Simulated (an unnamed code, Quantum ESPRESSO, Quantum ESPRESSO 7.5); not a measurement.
# Complex bands of CaTiO3, cubic perovskite type, lattice constant set to 3.968 Å

Wanted: the complex band structure of CaTiO3, cubic perovskite type, lattice constant set to 3.968 Å, as for a tunnel barrier.

Program: Quantum ESPRESSO 7.5. Level of theory: plane-wave DFT, PBE, GBRV ultrasoft pseudopotentials (cross-check by the unnamed code with PAW datasets). Results are calculated unless marked as measured.

Most raw output is cut from this account.

## Step 1: Starting point

Symmetry: Pm-3m, No. 221, cubic system. Conventional cell: a = 3.968 Å, b = 3.968 Å, c = 3.968 Å, α = 90.00°, β = 90.00°, γ = 90.00°. Ca has 12 O at 2.81 Å nearest. O has 2 Ti at 1.98 Å and 4 Ca at 2.81 Å nearest. Nearest to Ti lie 6 O at 1.98 Å. Farther neighbours and most contacts between anions are not listed.

## Step 2: Ground state

pwcond needs a cell whose third axis lies along the current and stands perpendicular to the other two.

scf.in reads:

```
&control
  prefix = 'scf'
  outdir = './out'
  pseudo_dir = './pseudo'
  calculation = 'scf'
  tprnfor = .true.
/
&system
  ibrav = 0
  nat = 5
  ntyp = 3
  ecutwfc = 40
  ecutrho = 200
  occupations = 'fixed'
  nbnd = 24
/
&electrons
  conv_thr = 1e-09
  mixing_beta = 0.6
  electron_maxstep = 120
/
ATOMIC_SPECIES
  Ca  40.0780  ca_pbe_v1.uspp.F.UPF
  O   15.9990  o_pbe_v1.2.uspp.F.UPF
  Ti  47.8670  ti_pbe_v1.4.uspp.F.UPF
CELL_PARAMETERS angstrom
  3.96800000000000 0.00000000000000 0.00000000000000
  0.00000000000000 3.96800000000000 0.00000000000000
  0.00000000000000 0.00000000000000 3.96800000000000
ATOMIC_POSITIONS crystal
  Ca  0.000000000000 0.000000000000 0.000000000000
  O   0.500000000000 0.500000000000 0.000000000000
  Ti  0.500000000000 0.500000000000 0.500000000000
  O   0.500000000000 0.000000000000 0.500000000000
  O   0.000000000000 0.500000000000 0.500000000000
K_POINTS automatic
  6 6 6 0 0 0
```

On the command line:

```sh
$ OMP_NUM_THREADS=1 mpirun -n 2 pw.x -nk 2 -in scf.in > scf.out
```

Numbers from this step:

* free energy: -3969.6302 eV
* valence top, on the run's zero: 8.323 eV
* conduction bottom, on the run's zero: 10.09 eV
* gap by band count: 1.767 eV

The run needed 13 iterations to bring the estimated error under 1e-09 Ry.

## Step 3: Complex bands with pwcond.x

ikind = 0 solves one period of the crystal for all kz, real and complex, at each energy and k across. ewind and epsproj trim the two-dimensional plane-wave basis; nz1 sets the subslabs.

cbs.in reads:

```
&inputcond
  outdir = './out'
  prefixl = 'scf'
  band_file = 'cbs'
  ikind = 0
  ewind = 4.0
  epsproj = 1e-05
  nz1 = 7
  energy0 = 4.48
  denergy = -0.16
/
4
  0.00000000 0.00000000 1.00000000
  0.50000000 0.00000000 1.00000000
  0.50000000 0.50000000 1.00000000
  0.25000000 0.00000000 1.00000000
41
```

On the command line:

```sh
$ OMP_NUM_THREADS=1 mpirun -n 2 pwcond.x -in cbs.in > cbs.out
```

This step gave:

```
peak of the smallest κ at the zone centre : 0.245 Å⁻¹
energy of the peak at the zone centre     : 0.96 eV
peak of the smallest κ at (1/2, 0)        : 0.282 Å⁻¹
peak of the smallest κ at (1/2, 1/2)      : 0.334 Å⁻¹
peak of the smallest κ at (1/4, 0)        : 0.274 Å⁻¹
```

K across = (0, 0) in the cell's reciprocal vectors; values within 0.0025 1/Å of each other count once, columns are sorted by size at each energy, a dash where no further value was kept. The Im kz of the slowest decaying states by energy, zero at the highest filled level of the SCF mesh:

| energy (eV) | decay 1 (Å⁻¹) | decay 2 (Å⁻¹) | decay 3 (Å⁻¹) |
| --- | --- | --- | --- |
| -1.92 | 0.261 | 0.425 | 1.05 |
| -1.76 | 0.058 | 0.447 | 1.04 |
| -1.44 | 0.481 | 1.01 | 1.12 |
| -1.28 | 0.494 | 0.916 | 1.00 |
| -0.96 | 0.138 | 0.176 | 0.516 |
| -0.80 | 0.231 | 0.267 | 0.373 |
| -0.64 | 0.324 | 0.335 | 0.531 |
| -0.32 | 0.105 | 0.181 | 0.396 |
| -0.16 | 0.144 | 0.225 | 0.422 |
| 0.00 | 0.171 | 0.248 | 0.442 |
| 0.32 | 0.209 | 0.266 | 0.471 |
| 0.48 | 0.222 | 0.267 | 0.482 |
| 0.80 | 0.242 | 0.257 | 0.497 |
| 0.96 | 0.245 | 0.25 | 0.502 |
| 1.12 | 0.229 | 0.255 | 0.506 |
| 1.44 | 0.175 | 0.263 | 0.508 |
| 1.60 | 0.13 | 0.264 | 0.483 |
| 1.76 | 0.029 | 0.114 | 0.265 |
| 2.08 | 0.262 | 0.436 | 0.497 |
| 2.24 | 0.259 | 0.49 | 0.555 |
| 2.56 | 0.248 | 0.467 | 0.476 |
| 2.72 | 0.241 | 0.454 | 0.466 |
| 2.88 | 0.231 | 0.44 | 0.454 |
| 3.20 | 0.205 | 0.407 | 0.426 |
| 3.36 | 0.188 | 0.388 | 0.409 |
| 3.52 | 0.016 | 0.166 | 0.367 |
| 3.84 | 0.091 | 0.226 | 0.318 |
| 4.00 | 0.273 | 0.289 | 0.339 |
| 4.32 | 0.217 | 0.227 | 0.26 |
| 4.48 | 0.154 | 0.169 | 0.176 |

K across = (0, 0) in the cell's reciprocal vectors. Table of Re kz of states that move upwards by energy, zero at the highest filled level of the SCF mesh:

| energy (eV) | channel 1 (Å⁻¹) | channel 2 (Å⁻¹) | channel 3 (Å⁻¹) | channel 4 (Å⁻¹) |
| --- | --- | --- | --- | --- |
| -1.92 | -0.490 | -0.490 | -0.433 | - |
| -1.44 | -0.399 | -0.313 | -0.287 | -0.287 |
| -0.96 | -0.200 | - | - | - |
| -0.48 | -0.0752 | -0.0752 | - | - |
| -0.16 | - | - | - | - |
| 0.00 | - | - | - | - |
| 0.32 | - | - | - | - |
| 0.80 | - | - | - | - |
| 1.28 | - | - | - | - |
| 1.76 | - | - | - | - |
| 2.24 | 0.249 | 0.249 | - | - |
| 2.72 | 0.392 | 0.392 | - | - |
| 3.04 | 0.494 | 0.494 | - | - |
| 3.52 | - | - | - | - |
| 4.00 | 0.0588 | - | - | - |
| 4.48 | 0.226 | - | - | - |

K across = (1/2, 0) in the cell's reciprocal vectors; values within 0.0025 1/Å of each other count once, columns are sorted by size at each energy, a dash where no further value was kept. Table of Im kz of the slowest decaying states by energy, zero at the highest filled level of the SCF mesh:

| energy (eV) | decay 1 (Å⁻¹) | decay 2 (Å⁻¹) | decay 3 (Å⁻¹) |
| --- | --- | --- | --- |
| -1.92 | 0.103 | 0.231 | 0.289 |
| -1.60 | 0.342 | 0.63 | 0.781 |
| -1.28 | 0.502 | 0.691 | 0.865 |
| -0.96 | 0.592 | 0.732 | 0.915 |
| -0.64 | 0.098 | 0.117 | 0.652 |
| -0.32 | 0.184 | 0.229 | 0.691 |
| -0.16 | 0.209 | 0.256 | 0.702 |
| 0.00 | 0.168 | 0.228 | 0.274 |
| 0.16 | 0.244 | 0.286 | 0.301 |
| 0.48 | 0.266 | 0.295 | 0.539 |
| 0.80 | 0.282 | 0.288 | 0.558 |
| 1.12 | 0.265 | 0.291 | 0.563 |
| 1.44 | 0.22 | 0.296 | 0.56 |
| 1.76 | 0.136 | 0.296 | 0.549 |
| 2.08 | 0.292 | 0.53 | 0.796 |
| 2.40 | 0.283 | 0.503 | 0.787 |
| 2.72 | 0.269 | 0.464 | 0.78 |
| 2.88 | 0.259 | 0.438 | 0.781 |
| 3.20 | 0.232 | 0.362 | 0.877 |
| 3.52 | 0.081 | 0.191 | 0.218 |
| 3.84 | 0.111 | 0.233 | 0.389 |
| 4.16 | 0.251 | 0.321 | 0.423 |
| 4.48 | 0.345 | 0.383 | 0.424 |

K across = (1/2, 1/2) in the cell's reciprocal vectors; values within 0.0025 1/Å of each other count once, columns are sorted by size at each energy, a dash where no further value was kept. Table of Im kz of the slowest decaying states by energy, zero at the highest filled level of the SCF mesh:

| energy (eV) | decay 1 (Å⁻¹) | decay 2 (Å⁻¹) | decay 3 (Å⁻¹) |
| --- | --- | --- | --- |
| -1.92 | 0.069 | 0.707 | 1.09 |
| -1.60 | 0.114 | 0.729 | 1.10 |
| -1.28 | 0.185 | 0.747 | 1.10 |
| -0.96 | 0.229 | 0.761 | 1.02 |
| -0.64 | 0.261 | 0.772 | 0.893 |
| -0.32 | 0.284 | 0.679 | 0.781 |
| -0.16 | 0.293 | 0.453 | 0.784 |
| 0.00 | 0.009 | 0.301 | 0.787 |
| 0.16 | 0.188 | 0.309 | 0.546 |
| 0.48 | 0.32 | 0.768 | 0.793 |
| 0.80 | 0.327 | 0.412 | 0.795 |
| 1.12 | 0.332 | 0.484 | 0.796 |
| 1.44 | 0.334 | 0.546 | 0.795 |
| 1.76 | 0.333 | 0.6 | 0.792 |
| 2.08 | 0.329 | 0.644 | 0.788 |
| 2.40 | 0.322 | 0.676 | 0.784 |
| 2.72 | 0.312 | 0.694 | 0.778 |
| 2.88 | 0.306 | 0.698 | 0.773 |
| 3.20 | 0.29 | 0.472 | 0.698 |
| 3.52 | 0.27 | 0.589 | 0.689 |
| 3.84 | 0.244 | 0.289 | 0.676 |
| 4.16 | 0.122 | 0.209 | 0.255 |
| 4.48 | 0.158 | 0.253 | 0.522 |

K across = (1/4, 0) in the cell's reciprocal vectors; values within 0.0025 1/Å of each other count once, columns are sorted by size at each energy, a dash where no further value was kept. Table of Im kz of the slowest decaying states by energy, zero at the highest filled level of the SCF mesh:

| energy (eV) | decay 1 (Å⁻¹) | decay 2 (Å⁻¹) | decay 3 (Å⁻¹) |
| --- | --- | --- | --- |
| -1.92 | 0.33 | 0.811 | 0.907 |
| -1.60 | 0.07 | 0.083 | 0.234 |
| -1.28 | 0.501 | 0.597 | 0.652 |
| -0.96 | 0.554 | 0.637 | 0.701 |
| -0.64 | 0.045 | 0.048 | 0.302 |
| -0.32 | 0.165 | 0.213 | 0.365 |
| -0.16 | 0.193 | 0.243 | 0.399 |
| 0.00 | 0.214 | 0.262 | 0.422 |
| 0.16 | 0.231 | 0.274 | 0.438 |
| 0.48 | 0.257 | 0.282 | 0.458 |
| 0.80 | 0.274 | 0.465 | 0.798 |
| 1.12 | 0.248 | 0.285 | 0.462 |
| 1.44 | 0.199 | 0.291 | 0.45 |
| 1.76 | 0.096 | 0.293 | 0.429 |
| 2.08 | 0.293 | 0.394 | 0.742 |
| 2.40 | 0.296 | 0.335 | 0.72 |
| 2.72 | 0.117 | 0.175 | 0.205 |
| 2.88 | 0.232 | 0.398 | 0.456 |
| 3.20 | 0.219 | 0.421 | 0.647 |
| 3.52 | 0.019 | 0.182 | 0.421 |
| 3.84 | 0.106 | 0.205 | 0.231 |
| 4.16 | 0.298 | 0.317 | 0.374 |
| 4.48 | 0.321 | 0.351 | 0.378 |

## Step 4: Complex band structure, with ewind = 2.0 and epsproj = 0.001

How much does a setting matter? One run is repeated with a change.

cbs.w.in is the input of step 3 with these lines changed:

```diff
@@ -3,6 +3,6 @@
   prefixl = 'scf'
-  band_file = 'cbs'
+  band_file = 'cbs.w'
   ikind = 0
-  ewind = 4.0
-  epsproj = 1e-05
+  ewind = 2.0
+  epsproj = 0.001
   nz1 = 7
```

On the command line:

```sh
$ OMP_NUM_THREADS=1 mpirun -n 2 pwcond.x -in cbs.w.in > cbs.w.out
```

The changed values were drawn from a wide range, not chosen for quality; the comparison shows what they did here together.

Beside the run it was changed from:

| quantity | this run | unchanged run | difference |
| --- | --- | --- | --- |
| peak of the smallest κ at the zone centre (Å⁻¹) | 0.247 | 0.245 | 0.0020 |
| peak of the smallest κ at (1/2, 0) (Å⁻¹) | 0.283 | 0.282 | 0.0010 |
| peak of the smallest κ at (1/2, 1/2) (Å⁻¹) | 0.334 | 0.334 | 0 |

The physical values in this table move by up to 0.82 %.

## Step 5: The same in the unnamed code

As a check, the same structure is run in the unnamed code.

Level of this step: plane-wave DFT, PBE, unnamed-code PAW (unnamed code).

input.yaml reads:

```yaml
crystal:
  lattice:
    - [3.968, 0.0, 0.0]
    - [0.0, 3.968, 0.0]
    - [0.0, 0.0, 3.968]
  atoms:
    - { symbol: Ca, position: [0.0, 0.0, 0.0] }
    - { symbol: O, position: [0.5, 0.5, 0.0] }
    - { symbol: Ti, position: [0.5, 0.5, 0.5] }
    - { symbol: O, position: [0.5, 0.0, 0.5] }
    - { symbol: O, position: [0.0, 0.5, 0.5] }
kpoints:
  mp_grid: { grid: [6, 6, 6] }
hamiltonian:
  xc: pbe
scf:
  occupations: { method: fixed }
  convergence: { dr2_threshold: 1.0e-09 }
output:
  transmission:
    leads: [[0, 0]]
    kpoints: [[0, 0], [0.5, 0], [0.5, 0.5], [0.25, 0]]
    e_range: [-1.92, 4.48]
    de: 0.16
```

On the command line:

```sh
$ dft run input.yaml --threads 2 --pin off --max-ram 4096MiB --backend cpu --events-out ev --progress --plain --runs-dir out
```

Elapsed: 94 s, on 2 threads; peak memory 0.41 GiB; 69 s of CPU time.

Read from the output:

| Property | Result |
| --- | --- |
| free energy | -6026.6927 eV |
| symmetry operations | 48 |
| slowest decay at the grid energy nearest mid-gap | 0.2454 Å⁻¹ |
| peak of the smallest κ at the zone centre | 0.2454 Å⁻¹ |
| peak of the smallest κ at (1/2, 0) | 0.2810 Å⁻¹ |
| peak of the smallest κ at (1/2, 1/2) | 0.3332 Å⁻¹ |
| peak of the smallest κ at (1/4, 0) | 0.2731 Å⁻¹ |
| valence top, on the run's zero | 8.283 eV |

K across = (0, 0) in the cell's reciprocal vectors; values within 0.0025 1/Å of each other count once, columns are sorted by size at each energy, a dash where no further value was kept. Im kz of the slowest decaying states against energy, zero at the highest filled level of the SCF mesh:

| energy (eV) | decay 1 (Å⁻¹) | decay 2 (Å⁻¹) | decay 3 (Å⁻¹) |
| --- | --- | --- | --- |
| -1.92 | 0.262 | 0.425 | 1.05 |
| -1.76 | 0.0630 | 0.446 | 1.04 |
| -1.60 | 0.464 | 1.03 | 1.20 |
| -1.44 | 0.480 | 1.01 | 1.08 |
| -1.28 | 0.494 | 0.899 | 1.00 |
| -1.12 | 0.505 | 0.755 | 0.991 |
| -0.96 | 0.143 | 0.176 | 0.515 |
| -0.64 | 0.323 | 0.352 | 0.531 |
| -0.48 | 0.00862 | 0.0175 | 0.364 |
| -0.32 | 0.104 | 0.186 | 0.396 |
| -0.16 | 0.143 | 0.227 | 0.421 |
| 0.00 | 0.170 | 0.248 | 0.442 |
| 0.16 | 0.191 | 0.261 | 0.458 |
| 0.32 | 0.208 | 0.267 | 0.471 |
| 0.48 | 0.221 | 0.268 | 0.482 |
| 0.64 | 0.233 | 0.264 | 0.491 |
| 0.80 | 0.242 | 0.257 | 0.497 |
| 0.96 | 0.245 | 0.249 | 0.502 |
| 1.12 | 0.229 | 0.255 | 0.505 |
| 1.44 | 0.175 | 0.262 | 0.508 |
| 1.60 | 0.129 | 0.264 | 0.482 |
| 1.76 | 0.0262 | 0.107 | 0.264 |
| 1.92 | 0.0584 | 0.263 | 0.502 |
| 2.08 | 0.261 | 0.436 | 0.497 |
| 2.24 | 0.258 | 0.489 | 0.555 |
| 2.40 | 0.253 | 0.478 | 0.484 |
| 2.56 | 0.247 | 0.466 | 0.475 |
| 2.72 | 0.240 | 0.453 | 0.466 |
| 2.88 | 0.230 | 0.439 | 0.454 |
| 3.04 | 0.218 | 0.423 | 0.441 |
| 3.20 | 0.204 | 0.405 | 0.426 |
| 3.52 | 0.0232 | 0.164 | 0.365 |
| 3.68 | 0.134 | 0.164 | 0.342 |
| 3.84 | 0.0874 | 0.227 | 0.316 |
| 4.00 | 0.274 | 0.286 | 0.331 |
| 4.16 | 0.253 | 0.276 | 0.312 |
| 4.32 | 0.214 | 0.225 | 0.259 |
| 4.48 | 0.151 | 0.165 | 0.173 |

K across = (0, 0) in the cell's reciprocal vectors. The Re kz of states that move upwards by energy, zero at the highest filled level of the SCF mesh:

| energy (eV) | channel 1 (Å⁻¹) | channel 2 (Å⁻¹) | channel 3 (Å⁻¹) | channel 4 (Å⁻¹) |
| --- | --- | --- | --- | --- |
| -1.92 | -0.490 | -0.490 | -0.433 | - |
| -1.44 | -0.400 | -0.313 | -0.286 | -0.286 |
| -0.96 | -0.201 | - | - | - |
| -0.48 | - | - | - | - |
| -0.16 | - | - | - | - |
| 0.00 | - | - | - | - |
| 0.32 | - | - | - | - |
| 0.80 | - | - | - | - |
| 1.28 | - | - | - | - |
| 1.76 | - | - | - | - |
| 2.24 | 0.249 | 0.249 | - | - |
| 2.72 | 0.393 | 0.393 | - | - |
| 3.04 | 0.494 | 0.494 | - | - |
| 3.52 | - | - | - | - |
| 4.00 | 0.0644 | - | - | - |
| 4.48 | 0.229 | - | - | - |

K across = (1/2, 0) in the cell's reciprocal vectors; values within 0.0025 1/Å of each other count once, columns are sorted by size at each energy, a dash where no further value was kept. Table of Im kz of the slowest decaying states by energy, zero at the highest filled level of the SCF mesh:

| energy (eV) | decay 1 (Å⁻¹) | decay 2 (Å⁻¹) | decay 3 (Å⁻¹) |
| --- | --- | --- | --- |
| -1.92 | 0.100 | 0.214 | 0.292 |
| -1.60 | 0.352 | 0.633 | 0.780 |
| -1.28 | 0.508 | 0.693 | 0.864 |
| -0.96 | 0.596 | 0.734 | 0.914 |
| -0.64 | 0.0965 | 0.125 | 0.655 |
| -0.32 | 0.183 | 0.231 | 0.694 |
| -0.16 | 0.208 | 0.258 | 0.704 |
| 0.00 | 0.169 | 0.227 | 0.275 |
| 0.16 | 0.243 | 0.287 | 0.302 |
| 0.48 | 0.266 | 0.296 | 0.539 |
| 0.80 | 0.281 | 0.288 | 0.558 |
| 1.12 | 0.265 | 0.290 | 0.563 |
| 1.44 | 0.220 | 0.295 | 0.560 |
| 1.76 | 0.135 | 0.295 | 0.549 |
| 2.08 | 0.291 | 0.530 | 0.796 |
| 2.40 | 0.282 | 0.503 | 0.787 |
| 2.72 | 0.268 | 0.464 | 0.780 |
| 2.88 | 0.258 | 0.438 | 0.781 |
| 3.20 | 0.231 | 0.362 | 0.879 |
| 3.52 | 0.0179 | 0.118 | 0.189 |
| 3.84 | 0.107 | 0.234 | 0.390 |
| 4.16 | 0.252 | 0.321 | 0.423 |
| 4.48 | 0.345 | 0.383 | 0.424 |

K across = (1/2, 1/2) in the cell's reciprocal vectors; values within 0.0025 1/Å of each other count once, columns are sorted by size at each energy, a dash where no further value was kept. The Im kz of the slowest decaying states by energy, zero at the highest filled level of the SCF mesh:

| energy (eV) | decay 1 (Å⁻¹) | decay 2 (Å⁻¹) | decay 3 (Å⁻¹) |
| --- | --- | --- | --- |
| -1.92 | 0.0691 | 0.708 | 1.09 |
| -1.76 | 0.0201 | 0.720 | 1.10 |
| -1.60 | 0.112 | 0.730 | 1.10 |
| -1.44 | 0.154 | 0.739 | 1.10 |
| -1.28 | 0.184 | 0.747 | 1.10 |
| -1.12 | 0.208 | 0.755 | 1.07 |
| -0.96 | 0.228 | 0.762 | 1.02 |
| -0.64 | 0.260 | 0.773 | 0.890 |
| -0.48 | 0.272 | 0.777 | 0.799 |
| -0.32 | 0.283 | 0.672 | 0.781 |
| -0.16 | 0.293 | 0.436 | 0.785 |
| 0.00 | 0.0162 | 0.0498 | 0.301 |
| 0.16 | 0.189 | 0.308 | 0.555 |
| 0.32 | 0.265 | 0.314 | 0.692 |
| 0.48 | 0.319 | 0.322 | 0.771 |
| 0.64 | 0.324 | 0.370 | 0.795 |
| 0.80 | 0.327 | 0.412 | 0.796 |
| 0.96 | 0.330 | 0.450 | 0.796 |
| 1.12 | 0.332 | 0.485 | 0.796 |
| 1.44 | 0.333 | 0.547 | 0.795 |
| 1.60 | 0.333 | 0.575 | 0.794 |
| 1.76 | 0.332 | 0.600 | 0.793 |
| 1.92 | 0.330 | 0.624 | 0.791 |
| 2.08 | 0.328 | 0.645 | 0.789 |
| 2.24 | 0.325 | 0.662 | 0.787 |
| 2.40 | 0.321 | 0.676 | 0.784 |
| 2.56 | 0.317 | 0.687 | 0.782 |
| 2.72 | 0.311 | 0.694 | 0.779 |
| 2.88 | 0.305 | 0.698 | 0.773 |
| 3.04 | 0.298 | 0.605 | 0.699 |
| 3.20 | 0.289 | 0.471 | 0.698 |
| 3.52 | 0.269 | 0.588 | 0.689 |
| 3.68 | 0.257 | 0.481 | 0.683 |
| 3.84 | 0.243 | 0.284 | 0.675 |
| 4.00 | 0.226 | 0.667 | 0.757 |
| 4.16 | 0.123 | 0.207 | 0.262 |
| 4.32 | 0.184 | 0.213 | 0.445 |
| 4.48 | 0.156 | 0.254 | 0.525 |

K across = (1/4, 0) in the cell's reciprocal vectors; values within 0.0025 1/Å of each other count once, columns are sorted by size at each energy, a dash where no further value was kept. Table of Im kz of the slowest decaying states by energy, zero at the highest filled level of the SCF mesh:

| energy (eV) | decay 1 (Å⁻¹) | decay 2 (Å⁻¹) | decay 3 (Å⁻¹) |
| --- | --- | --- | --- |
| -1.92 | 0.326 | 0.806 | 0.892 |
| -1.76 | 0.0200 | 0.270 | 0.698 |
| -1.60 | 0.0740 | 0.101 | 0.239 |
| -1.44 | 0.0165 | 0.320 | 0.395 |
| -1.28 | 0.505 | 0.603 | 0.652 |
| -1.12 | 0.583 | 0.609 | 0.663 |
| -0.96 | 0.553 | 0.639 | 0.703 |
| -0.64 | 0.0414 | 0.0575 | 0.299 |
| -0.48 | 0.123 | 0.166 | 0.306 |
| -0.32 | 0.164 | 0.214 | 0.365 |
| -0.16 | 0.192 | 0.243 | 0.399 |
| 0.00 | 0.213 | 0.262 | 0.422 |
| 0.16 | 0.231 | 0.274 | 0.438 |
| 0.32 | 0.245 | 0.281 | 0.450 |
| 0.48 | 0.256 | 0.283 | 0.458 |
| 0.64 | 0.265 | 0.280 | 0.462 |
| 0.80 | 0.273 | 0.465 | 0.798 |
| 0.96 | 0.263 | 0.279 | 0.464 |
| 1.12 | 0.248 | 0.284 | 0.462 |
| 1.44 | 0.199 | 0.290 | 0.450 |
| 1.60 | 0.160 | 0.292 | 0.441 |
| 1.76 | 0.0953 | 0.293 | 0.429 |
| 1.92 | 0.293 | 0.413 | 0.751 |
| 2.08 | 0.292 | 0.394 | 0.741 |
| 2.24 | 0.292 | 0.369 | 0.731 |
| 2.40 | 0.295 | 0.334 | 0.719 |
| 2.56 | 0.276 | 0.317 | 0.670 |
| 2.72 | 0.105 | 0.179 | 0.189 |
| 2.88 | 0.231 | 0.398 | 0.458 |
| 3.04 | 0.228 | 0.413 | 0.640 |
| 3.20 | 0.217 | 0.420 | 0.647 |
| 3.52 | 0.0259 | 0.180 | 0.420 |
| 3.68 | 0.120 | 0.150 | 0.167 |
| 3.84 | 0.102 | 0.206 | 0.232 |
| 4.00 | 0.259 | 0.279 | 0.391 |
| 4.16 | 0.298 | 0.318 | 0.373 |
| 4.32 | 0.329 | 0.350 | 0.473 |
| 4.48 | 0.319 | 0.351 | 0.379 |

## Step 6: A check by hand

T falls as exp(−2κd). With κ = 0.244 1/Å, 10 Å of barrier pass exp(−2 × 0.244 × 10) = 0.0077 of that channel, interfaces aside.

## Step 7: What came out

```json
{
  "gap on the SCF mesh": "1.77 eV",
  "smallest κ at mid-gap among the four k points, at the zone centre": "0.244 Å⁻¹",
  "peak of the smallest κ in the stop band at the zone centre": "0.245 Å⁻¹",
  "peak of the smallest κ in the stop band at (1/2, 0)": "0.282 Å⁻¹",
  "peak of the smallest κ in the stop band at (1/2, 1/2)": "0.334 Å⁻¹",
  "peak of the smallest κ in the stop band at (1/4, 0)": "0.274 Å⁻¹",
  "energy of the peak at the zone centre, over the highest filled level": "0.96 eV",
  "peak at the zone centre by the unnamed code": "0.245 Å⁻¹"
}
```

In words: With a gap of 1.77 eV on the mesh, the smallest κ at mid-gap among the four k points, at the zone centre is 0.244 Å⁻¹ (PBE, GBRV ultrasoft). For a barrier with the Fermi level at mid-gap the slowest state found, at the zone centre, loses a factor of ten in probability every 4.7 Å or so. Stop bands away from the zone centre are mostly wider than the gap, so their peaks can lie above the conduction bottom. At the zone centre pwcond's peak is 0.245 and the unnamed code's 0.245 1/Å, 0 % apart. A semilocal gap is too small, often by a third to a half and by more in narrow-gap crystals, so real barriers decay faster.

[Logs are printed without paths, hosts, clocks, repeated set-up lines and the standing remarks that a program may print on its own settings, such as how far it seeks lower states.]

[Hosts, paths, dates, database ids (printed as entryN), source tags and the programs' standing remarks are cut or masked in the printed files.]

[Maps of the electrostatic potential energy from the unnamed code leave out the sawtooth potential of an applied field or a dipole correction, so their vacuum need not be flat; planar profiles and work functions include it.]
